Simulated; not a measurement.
# SnSe2/SnSe2 (1T bilayer): band gap by G0W0 on PBE, part 2 of 2

Wanted: the gap of SnSe2/SnSe2 (1T bilayer) with a many-body correction, and the time that it takes.

PBE, then G0W0 on it, plane waves, PAW. Known limits of the many-body steps: finite bands, screening cutoff and k mesh; no spin-orbit coupling in G0W0.

So far. Step 3 (Bands along the symmetry lines): Over mesh and path the gap is 0.626 eV, from k = (0.100, 0.000, 0.000) to k = (0.500, 0.000, 0.000). The least direct gap found is 0.968 eV, at k = (0.500, 0.000, 0.000).

### 4. The quasiparticle correction

G0W0 replaces the xc potential by a self-energy built once from the orbitals of the start. Levels are corrected in the window of bands that the input names, at points of the mesh.

This step: G0W0 on PBE, plane waves, PAW; PAW set soft_1.

input.yaml reads:

```yaml
crystal:
  lattice:
    - [3.8236047219, 0.0, 0.0]
    - [-1.9118023609, 3.3113388232, 0.0]
    - [0.0, 0.0, 43.5]
  atoms:
    - { symbol: Sn, position: [0.0, 0.0, 0.4203222531] }
    - { symbol: Se, position: [0.3333333333, 0.6666666667, 0.4571002177] }
    - { symbol: Se, position: [0.6666666667, 0.3333333333, 0.3835456328] }
    - { symbol: Sn, position: [0.0, 0.0, 0.5796777469] }
    - { symbol: Se, position: [0.6666666667, 0.3333333333, 0.6164543672] }
    - { symbol: Se, position: [0.3333333333, 0.6666666667, 0.5428997823] }
  periodic: [true, true, false]
kpoints:
  mp_grid: { grid: [6, 6, 1] }
hamiltonian:
  xc: pbe
  pseudopotentials: { kind: paw, paw: { folder: soft_1 } }
scf:
  occupations: { method: fixed }
  convergence: { dr2_threshold: 1.0e-10 }
gw:
  n_empty_bands: 812
  ecut_chi: 75.0
  qp_bands: [v2, c2]
  qp_kpoints: band_edges
  screening: { model: contour_deformation }
```

Run with:

```console
$ dft run input.yaml --threads 4 --pin off --max-ram 17510MiB --backend cpu --events-out ev --progress --plain --runs-dir out
```

Numbers of over 12 decimals in the logs are rounded to 6 here.

The program printed:

```text
[...]
Crystal: 6 atoms, lattice volume = 550.764 Å³
Basis set: ecut = 420 eV, 10753 PW (Γ)
Bands: 56, of which v1, the nominal top of the filled ones, is band 46 counted from 1 (45 counted from 0)
Symmetry: 12 space group operations
[...]
k-points: 7 of 36 (time reversal used)
[...]
SCF iter  13: F=-33926.898542 eV  HF=-33926.898542 eV  |F-HF|=2.40e-10  |Δ(HF+E_count)|=  5.09e-11  Δρ=4.67e-8  dr2=1.35e-11  ethr=1.00e-12  ⟨swp⟩=22.9  Hψ=2584  notcnv=0
SCF 1 converged in 13 iterations: F = -33926.898542 eV  dr2 = 1.35e-11
[...]
G₀W₀ screening: q 1/7
[... further progress lines ...]
SCF converged after 13 iterations
Free energy (F): -33926.898542 eV
[...]
Internal energy: -33926.898542 eV  (E = F + TS)
E sigma→0 (E₀):  -33926.898542 eV
Fermi energy:    -5.953554 eV
[...]
--- Band table (eV; the first three rows and the last of 7) ---
  k-point 0: bands = [... 42 lower, -6.0593, -6.0593, -6.0165, -6.0165, -4.5641, -4.0444, -2.8747, -2.8003, ... 6 higher]
  k-point 1: bands = [... 42 lower, -7.0690, -6.6221, -6.0063, -5.9536, -3.8201, -3.6043, -2.1966, -1.9179, ... 6 higher]
  k-point 2: bands = [... 42 lower, -6.9901, -6.4657, -6.2241, -6.1623, -4.7687, -4.5899, -1.9459, -1.5925, ... 6 higher]
  k-point 6: bands = [... 42 lower, -7.1624, -6.9101, -6.8034, -6.5577, -4.3083, -4.0707, -1.0409, -1.0196, ... 6 higher]
  ° read free of the cell's end (the report's vacuum.weakly_bound_levels)
--- G₀W₀: contour deformation, 7 samples at zero and on the imaginary axis and 1 off it, 36 q-points, 812 empty bands' worth ---
  eigenvalues of the whole cell's RPA ε∞ on this k-mesh (on a slab, of 1 + 4πα/V) = 1.2408, 4.1121, 4.1121; static W/v taken at q = 0 is 0.403503
  bands read: the sum over 858 bands ends inside a degenerate multiplet in 1 slot, whose members it reads at an even weight; the widest, k=0: bands 858 to 859 (counted from 1) at 1/2 each
  gw.qp_kpoints: band_edges: 6 of 7 stored k-points solved, in 1 pass; an edge of the gap read off the rows below is read off those points alone
    valence top: of the k-points left out ik 6 came nearest to being solved in a further pass, in band 46 (counted from 1, as in the quasiparticle table): it holds the edge there only if its correction is more favourable than any solved in that band by at least 0.595 eV; those differ by 0.070 eV
    conduction bottom: of the k-points left out ik 6 came nearest to being solved in a further pass, in band 47 (counted from 1, as in the quasiparticle table): it holds the edge there only if its correction is more favourable than any solved in that band by at least 1.009 eV; those differ by 0.137 eV
    ik  band        ε_KS         Σx   Σc(E_QP)       V_xc       Z   E_QP_lin       E_QP  E_QP is
     0    45     -6.0165   -17.5245     1.5798   -15.5444  0.7178    -6.4225    -6.4167  root
     0    46     -6.0165   -17.5245     1.5798   -15.5444  0.7178    -6.4225    -6.4167  root
     0    47     -4.5641   -11.2621    -2.7630   -14.4319  0.7591    -4.1542    -4.1572  root
     0    48     -4.0444   -11.6512    -2.9837   -15.1192  0.7499    -3.5534    -3.5602  root
     1    45     -6.0063   -17.4497     1.6118   -15.4234  0.7179    -6.4269    -6.4208  root
     1    46     -5.9536   -17.5123     1.5934   -15.5091  0.7192    -6.3690    -6.3633  root
     1    47     -3.8201   -11.9005    -3.0615   -15.4458  0.7342    -3.3289    -3.3363  root
     1    48     -3.6043   -11.8143    -3.2200   -15.5369  0.7299    -3.0934    -3.1018  root
     2    45     -6.2241   -17.3411     1.7203   -15.1847  0.7127    -6.6680    -6.6603  root
     2    46     -6.1623   -17.4190     1.6977   -15.2908  0.7144    -6.6000    -6.5927  root
     2    47     -4.7687   -10.6331    -2.9135   -13.9437  0.7462    -4.3677    -4.3717  root
     2    48     -4.5899   -10.7965    -3.0012   -14.2217  0.7434    -4.1609    -4.1659  root
     3    45     -6.3496   -17.3084     1.7815   -15.0841  0.7082    -6.8016    -6.7925  root
     3    46     -6.2846   -17.3916     1.7569   -15.1969  0.7106    -6.7307    -6.7224  root
     3    47     -5.3169   -10.5863    -2.6826   -13.6211  0.7480    -4.9623    -4.9647  root
     3    48     -5.0816   -10.8998    -2.7619   -14.0475  0.7454    -4.6923    -4.6958  root
     4    45     -6.6519   -16.8493     1.9720   -14.3811  0.7054    -7.1600    -7.1480  root
     4    46     -6.2517   -17.2239     1.8469   -14.9068  0.7156    -6.7304    -6.7219  root
     4    47     -3.8737   -11.8098    -3.1346   -15.4335  0.7279    -3.3756    -3.3846  root
     4    48     -3.7077   -11.9281    -3.2137   -15.6455  0.7234    -3.1942    -3.2041  root
     5    45     -6.7111   -16.9165     2.0273   -14.3945  0.6992    -7.2178    -7.2058  root
     5    46     -6.3308   -17.2014     1.8445   -14.8913  0.7129    -6.8054    -6.7963  root
     5    47     -4.4354   -11.2094    -2.9146   -14.5517  0.7376    -4.0026    -4.0077  root
     5    48     -4.2114   -11.5736    -3.0099   -15.0494  0.7320    -3.7388    -3.7456  root
```

Wall time 18 min (4 threads of AMD EPYC 9R14 (Zen 4), shared host); peak memory 14 GiB.

This step gave:

| Property | Result |
| --- | --- |
| bands summed | 858 |
| plane waves in the screening matrix | 823 |
| q-points in the mesh | 36 |
| G0W0 gap over the corrected points | 1.399 eV |
| k of the valence top | 0, 0.1667, 0 |
| k of the conduction bottom | 0, -0.5, 0 |
| starting gap on the mesh | 0.6366 eV |
| Z at the valence top | 0.7192 |
| Z at the conduction bottom | 0.7480 |
| least direct G0W0 gap over the corrected points | 1.758 eV |

Over 6 of 7 irreducible mesh points the G0W0 gap is 1.399 eV, from k = (0.000, 0.167, 0.000) to k = (0.000, -0.500, 0.000). The PBE gap of this run on the mesh is 0.637 eV. The two states that bound the G0W0 gap lie that far apart at the start, so the correction of the gap is 1.399 − 0.637 = +0.762 eV.

Labels follow the order of the start: v1 is the top filled band, c1 the lowest empty one; levels that stay degenerate share a row, the window can cut a multiplet, doubted levels are not marked in this list, bands outside the window were not corrected, and the list may be a part of the corrected levels. The levels before and after the correction (eV, zero at the valence-band top of each column):

```csv
,conduction bottom,valence top
Kohn-Sham,0.64,0.00
G0W0,1.40,0.00
```

```csv
,level,occupation,energy (eV)
Kohn-Sham,(0 0.167 0) v2,2,-0.053
Kohn-Sham,(0 0.167 0) v1,2,0.000
Kohn-Sham,(0 0.167 0) c1,0,2.133
Kohn-Sham,(0 0.167 0) c2,0,2.349
Kohn-Sham,(0 -0.5 0) v2,2,-0.396
Kohn-Sham,(0 -0.5 0) v1,2,-0.331
Kohn-Sham,(0 -0.5 0) c1,0,0.637
Kohn-Sham,(0 -0.5 0) c2,0,0.872
G0W0,(0 0.167 0) v2,2,-0.058
G0W0,(0 0.167 0) v1,2,0.000
G0W0,(0 0.167 0) c1,0,3.027
G0W0,(0 0.167 0) c2,0,3.262
G0W0,(0 -0.5 0) v2,2,-0.429
G0W0,(0 -0.5 0) v1,2,-0.359
G0W0,(0 -0.5 0) c1,0,1.399
G0W0,(0 -0.5 0) c2,0,1.668
```

The parts of the quasiparticle energy for the two states that bound the G0W0 gap, in eV on the run's own scale (QP = start + Σx + Σc − Vxc, with Σc at the quasiparticle energy):

```csv
edge,k,band,start,Σx,Σc,Vxc,Z,QP
valence top,"(0.000, 0.167, 0.000)",46,−5.954,−17.512,1.593,−15.509,0.719,−6.363
conduction bottom,"(0.000, -0.500, 0.000)",47,−5.317,−10.586,−2.683,−13.621,0.748,−4.965
```

### 5. Spin-orbit coupling

This run has two-component orbitals with spin-orbit coupling.

This step: DFT, PBE with spin-orbit coupling, plane waves, PAW; PAW set soft_1.

input.yaml, as its differences from that of step 4:

```diff
@@ -15,13 +15,25 @@
   mp_grid: { grid: [6, 6, 1] }
+  band_path:
+    path:
+      - [0.0, 0.0, 0.0]
+      - [0.5, 0.0, 0.0]
+      - [0.3333333333, 0.3333333333, 0.0]
+      - [0.1, 0.0, 0.0]
+    npoints: 1
 hamiltonian:
   xc: pbe
-  pseudopotentials: { kind: paw, paw: { folder: soft_1 } }
+  pseudopotentials: { kind: paw_fr, paw: { folder: soft_1 } }
 scf:
-  occupations: { method: fixed }
-  convergence: { dr2_threshold: 1.0e-10 }
-gw:
-  n_empty_bands: 812
-  ecut_chi: 75.0
-  qp_bands: [v2, c2]
-  qp_kpoints: band_edges
-  screening: { model: contour_deformation }
+  occupations: { method: fermi_dirac, width: 0.02 }
+  n_extra_bands: 12
+magnetization:
+  noncollinear: true
+  spin_orbit: true
+output:
+  eigenvalues: true
+  forces: true
+  stress: true
+  write_density: true
+  write_potential: true
+  elf: true
+  volumetric_format: npy
```

The program printed:

```text
[...]
non-collinear run that drives no moment, with spin-orbit: no starting moment large enough to seed its density (crystal.atoms[].spin), no starting occupations that ask for one, no magnetisation constraint and no magnetic field, so the semilocal B_xc is pinned to zero
Crystal: 6 atoms, lattice volume = 550.764 Å³
Basis set: ecut = 420 eV, 10753 PW (Γ), exchange–correlation on 54×54×600 points (8 copies of the dense FFT grid, shifted against one another)
Bands: 104, of which v1, the nominal top of the filled ones, is band 92 counted from 1 (91 counted from 0)
Symmetry: 12 space group operations + 12 with time reversal
[...]
k-points: 7 of 36 (time reversal used)
Projection manifold: j_resolved (fully-relativistic pseudo-atomic orbitals)
[...]
SCF iter   1: F=—  HF=-33932.384622 eV  |F-HF|=—  |Δ(HF+E_count)|=         —  Δρ=1.58e-2  dr2=2.06e0  dr2_m=0.00e0 (ungated)  ethr=2.25e-3  |M|=0.00e0 ∫|m|=0.00e0 μB  |m|>n=0.0e0 m-floor=0.0e0 τ_xc=0.0e0  β_m=0.30  ⟨swp⟩=1.3  Hψ=5321  notcnv=0
[...]
spin=Noncollinear: Resta preconditioning applied to the charge; magnetization (m_x, m_y, m_z) channels mix plain (no charge-response kernel on spin).
SCF iter   2: F=—  HF=-33931.950379 eV  |F-HF|=—  |Δ(HF+E_count)|=   4.34e-1  Δρ=1.00e-2  dr2=6.20e-1  dr2_m=0.00e0 (ungated)  ethr=2.24e-3  |M|=0.00e0 ∫|m|=0.00e0 μB  |m|>n=0.0e0 m-floor=0.0e0 τ_xc=0.0e0  β_m=0.46  ⟨swp⟩=3.3  Hψ=961  notcnv=0
[...]
site 0: m = (+0.0000, +0.0000, +0.0000) μB, |m| = 0.0000 μB  (R = 1.12 Å)
  site 1: m = (+0.0000, +0.0000, +0.0000) μB, |m| = 0.0000 μB  (R = 1.12 Å)
  site 2: m = (+0.0000, +0.0000, +0.0000) μB, |m| = 0.0000 μB  (R = 1.12 Å)
  site 3: m = (+0.0000, +0.0000, +0.0000) μB, |m| = 0.0000 μB  (R = 1.12 Å)
  site 4: m = (+0.0000, +0.0000, +0.0000) μB, |m| = 0.0000 μB  (R = 1.12 Å)
  site 5: m = (+0.0000, +0.0000, +0.0000) μB, |m| = 0.0000 μB  (R = 1.12 Å)
Free energy (F): -33931.844758 eV
[...]
Internal energy: -33931.844758 eV  (E = F + TS)
E sigma→0 (E₀):  -33931.844758 eV
Entropy (-TS):   -0.000000 eV (-0.000 meV/atom)
Fermi energy:    -5.596052 eV
[...]
--- Forces (eV/Å), atoms counted from 1 ---
  atom   1  Sn    -0.00000000    -0.00000000    -0.02952699
  atom   2  Se    -0.00000000    -0.00000000     0.00813805
  atom   3  Se     0.00000000     0.00000000    -0.09812179
  atom   4  Sn    -0.00000000    -0.00000000     0.02952699
  atom   5  Se     0.00000000     0.00000000     0.09812179
  atom   6  Se    -0.00000000    -0.00000000    -0.00813805
  max |Σ_I F_I| component: 1.73e-17 eV/Å
--- 2D stress c σ (N/m, compression-positive) ---
        2.314800       0.000000       0.000000
       -0.000000       2.314800       0.000000
        0.000000       0.000000       0.000000
  P = ½ c Tr σ = 2.3148 N/m
--- Band table (eV; the first three rows and the last of 7) ---
  k-point 0: bands = [... 88 lower, -5.9226, -5.9226, -5.8792, -5.8792, -4.5465, -4.5465, -4.0280, -4.0280, ... 8 higher]
  k-point 1: bands = [... 88 lower, -5.9879, -5.9879, -5.9438, -5.9438, -3.8127, -3.8127, -3.6009, -3.6009, ... 8 higher]
  k-point 2: bands = [... 88 lower, -6.1812, -6.1812, -6.1445, -6.1445, -4.7570, -4.7570, -4.5792, -4.5792, ... 8 higher]
  k-point 6: bands = [... 88 lower, -6.8392, -6.7634, -6.5873, -6.5256, -4.3042, -4.2983, -4.0667, -4.0620, ... 8 higher]
[key lines of the parts left out:]
SCF converged after 9 iterations
Magnetization: |M| = 0.0000 μB,  M = (+0.0000, +0.0000, +0.0000) μB
```

Elapsed: 40 s, on 4 threads; peak memory 4.1 GiB; 2.6 min of CPU time.

Numbers from this step:

```
gap                             : 0.5819 eV
valence top at                  : Γ
conduction bottom at            : M
least direct gap                : 0.9535 eV
cell height                     : 43.5 Å
thickness between outer atoms   : 10.13 Å
ionisation potential (top face) : 5.879 eV
electron affinity (top face)    : 5.297 eV
```

Over mesh and listed points the gap is 0.582 eV, from k = Γ to k = (0.500, 0.000, 0.000). The least direct gap found is 0.953 eV, at k = (0.500, 0.000, 0.000). PBE+SOC against PBE: 0.582 − 0.626 = −0.044 eV. Mesh, set of files and cutoff are the same, but the valence top lies at another k point, so this need not be the shift of one pair of states. The spin-orbit run sees mesh and listed points alone, so its gap is an upper bound: the coupling can move an edge off these points, the more so as this crystal has no centre of inversion, and the change over the zone, its sign included where it is small, is not known. The program's warnings for this run: xc potential rough in thin density.

### 6. The runs together

Each gap is the least one over the points named; times are wall times on shared hosts, not benchmarks. A G0W0 time includes the run's own self-consistent start. Runs with listed points see these and the mesh alone, so an edge that moves elsewhere is missed. Rows marked * are further runs, not shown as steps, whose inputs differ from the G0W0 step on the same start in the columns given; solver thresholds can differ too. Symmetry makes (0.500, 0.000, 0.000) and (0.000, -0.500, 0.000) one point.

```csv
level,mesh,"files, cutoff","bands summed, screening",points,gap (eV),valence top,conduction bottom,least direct gap (eV),time
PBE,6×6×1,"soft_1 PAW, 420 eV",-,mesh and path,0.626,"(0.100, 0.000, 0.000)","(0.500, 0.000, 0.000)",0.968,9.6 s
PBE+SOC,6×6×1,"soft_1 PAW, 420 eV",-,mesh and listed points,0.582,Γ,"(0.500, 0.000, 0.000)",0.953,40 s
G0W0@PBE*,6×6×1,"soft_1 PAW, 420 eV","374, 41 eV",6 of 7 irreducible mesh points,1.364,"(0.000, 0.167, 0.000)","(0.000, -0.500, 0.000)",1.744,2.9 min
G0W0@PBE,6×6×1,"soft_1 PAW, 420 eV","858, 75 eV",6 of 7 irreducible mesh points,1.399,"(0.000, 0.167, 0.000)","(0.000, -0.500, 0.000)",1.758,18 min
```

### 7. What came out

```yaml
pbe_gap_over_mesh_and_path: 0.626 eV, from k = (0.100, 0.000, 0.000) to k = (0.500, 0.000, 0.000)
g0w0_pbe_gap_over_6_of_7_irreducible_mesh_points: 1.399 eV, from k = (0.000, 0.167, 0.000) to k = (0.000, -0.500, 0.000)
pbe_soc_gap_over_mesh_and_listed_points: 0.582 eV
gw_settings: 6×6×1 mesh, 812 empty bands, screening to 75 eV, PAW set soft_1 files
known_limits: finite bands, screening cutoff and k mesh; no spin-orbit coupling in G0W0
```

In words: Over 6 of 7 irreducible mesh points the G0W0 gap is 1.399 eV, from k = (0.000, 0.167, 0.000) to k = (0.000, -0.500, 0.000). The PBE gap of this run on the mesh is 0.637 eV. The two states that bound the G0W0 gap lie that far apart at the start, so the correction of the gap is 1.399 − 0.637 = +0.762 eV. The valence state moves by −6.363 − (−5.954) = −0.409 eV and the conduction state by −4.965 − (−5.317) = +0.352 eV, on the run's own scale; with 374 bands the edge states move by −0.115 and +0.613 eV, so the split between the edges depends on the bands and cutoff. Over mesh and path, PBE puts the valence top at k = (0.100, 0.000, 0.000), where no G0W0 correction was computed. The G0W0 gap over the whole zone is therefore not known from this run; at its settings it can only be equal to or under the 1.399 eV found, and no correction is carried over from another point. For the start itself the gap is 0.626 eV over mesh and path and 0.637 eV on the mesh of the G0W0 run. From 374 bands and 41 eV to 858 bands and 75 eV the gap moves by 1.399 − 1.364 = +0.035 eV; bands and screening cutoff rise together, so their parts are not told apart. Two runs can't test a law of convergence, so the limit is not known. PBE+SOC against PBE: 0.582 − 0.626 = −0.044 eV. Mesh, set of files and cutoff are the same, but the valence top lies at another k point, so this need not be the shift of one pair of states. The spin-orbit run sees mesh and listed points alone, so its gap is an upper bound: the coupling can move an edge off these points, the more so as this crystal has no centre of inversion, and the change over the zone, its sign included where it is small, is not known. What spin-orbit coupling does to the G0W0 levels was not computed, so no sum with the G0W0 gap is formed. The G0W0 runs are scalar-relativistic. No pair of G0W0 runs that differ in the mesh alone is shown (6×6×1 is a supercell whose nearest images lie 23 Å apart), so the error from the mesh is not known here. G0W0 is shown with one set of atomic data (soft_1 PAW), so the error from the files is not known here.

[Paths, hosts, dates, memory and timing lines, banners, echoed tables and standing remarks are left out of the program output.]

[Logs are printed without paths, hosts, clocks, repeated set-up lines and the standing remarks that a program may print on its own settings, such as how far it seeks lower states.]

[Runs of the session that timed out or met a known fault of the program may be left out.]

[Cells called generated may have been cut or substituted from an entry of the Crystallography Open Database or the Materials Project.]

[Hosts, paths, dates, database ids (printed as entryN), source tags and the programs' standing remarks are cut or masked in the printed files.]
